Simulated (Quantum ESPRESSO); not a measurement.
Some values are withheld and marked by numbers in brackets.

## Angle-resolved view of the (110) face of bcc Ta (8-atom slab)

The cell holds 8 atoms: 8 Ta. Its edges and angles: a = 3.303 Å, b = 2.860 Å, c = 30.349 Å, α = 90.0°, β = 90.0°, γ = 54.7°. It derives from Ta. How the cell was made: stoichiometric; both faces alike; layers: 8.; then relaxed. Regions: L1, 1 atom (1 Ta); L2, 1 atom (1 Ta); L3, 1 atom (1 Ta); mid, 2 atoms (2 Ta); rest, 3 atoms (3 Ta). Vacuum lies along c.

```yaml
method: DFT, PBEsol, plane waves, ultrasoft GBRV pseudopotentials, scalar-relativistic
program: Quantum ESPRESSO 7.5
settings_of_one_run: cutoff 544.2 eV, 16×16×1 k-mesh, fd occupations, smearing width 0.05 eV, gbrv-pbesol-1.5, 61 bands, photon energies (21.2, 60, 250, 1486.7, 5414.7) eV, gaussian fwhm 0.2 eV, lorentzian fwhm at zero 0.05 eV, lorentzian slope 0.08 eV per eV, sample temperature 20 K, light linear, emission gaussian fwhm 0.8 eV, DOS method Gaussian
notes: Spin–orbit coupling is left out, which matters for the heavy atoms here.
work_function: [1]
states_held_at_the_top: -0.42 eV at Γ (45 % on each face)
ta_5d_centre_of_the_filled_part_above_minus_10_ev_from_the_plotted_curve_middle: -1.79 eV
ta_5d_centre_of_the_filled_part_above_minus_10_ev_from_the_plotted_curve_layer_1: -1.64 eV
ta_5d_centre_of_the_filled_part_above_minus_10_ev_from_the_plotted_curve_layer_3: -1.81 eV
```

Q: Give the missing entries.

[1] work function (Ta): 4.83 eV. The Fermi level of the (110) face of bcc Ta (8-atom slab) lies 4.83 eV below the vacuum.

Measured cost of this study's runs, whether or not they are used above (PBEsol, Ta, 8 atoms, cutoff 544.2 eV), on shared hosts:

| program | run | k-mesh | hardware | wall time |
| --- | --- | --- | --- | --- |
| Quantum ESPRESSO's pw.x | relaxation of atoms | 12×12×1 | 4 MPI ranks of Intel Xeon at 2.50GHz (Skylake/Cascade Lake) | 74 min |
| Quantum ESPRESSO's pw.x | SCF | 16×16×1 | 4 MPI ranks of Intel Xeon at 2.50GHz (Skylake/Cascade Lake) | 15 min |
| Quantum ESPRESSO's pp.x and average.x | post-processing | 16×16×1 | 1 thread of Intel Xeon at 2.50GHz (Skylake/Cascade Lake) | 5.2 s |
| Quantum ESPRESSO's projwfc.x | projections | 16×16×1 | 4 MPI ranks of Intel Xeon at 2.50GHz (Skylake/Cascade Lake) | 10 s |
| Quantum ESPRESSO's pw.x | bands at fixed density | – | 4 MPI ranks of Intel Xeon at 2.50GHz (Skylake/Cascade Lake) | 2.7 min |

Each time is that of one step. Some steps read the files of earlier runs, which need not all be listed here.

[Logs are printed without paths, hosts, clocks, repeated set-up lines and the standing remarks that a program may print on its own settings, such as how far it seeks lower states.]

[Hosts, paths, dates, database ids (printed as entryN), source tags and the programs' standing remarks are cut or masked in the printed files.]

[Maps of the electrostatic potential energy from the unnamed code leave out the sawtooth potential of an applied field or a dipole correction, so their vacuum need not be flat; work functions include it.]
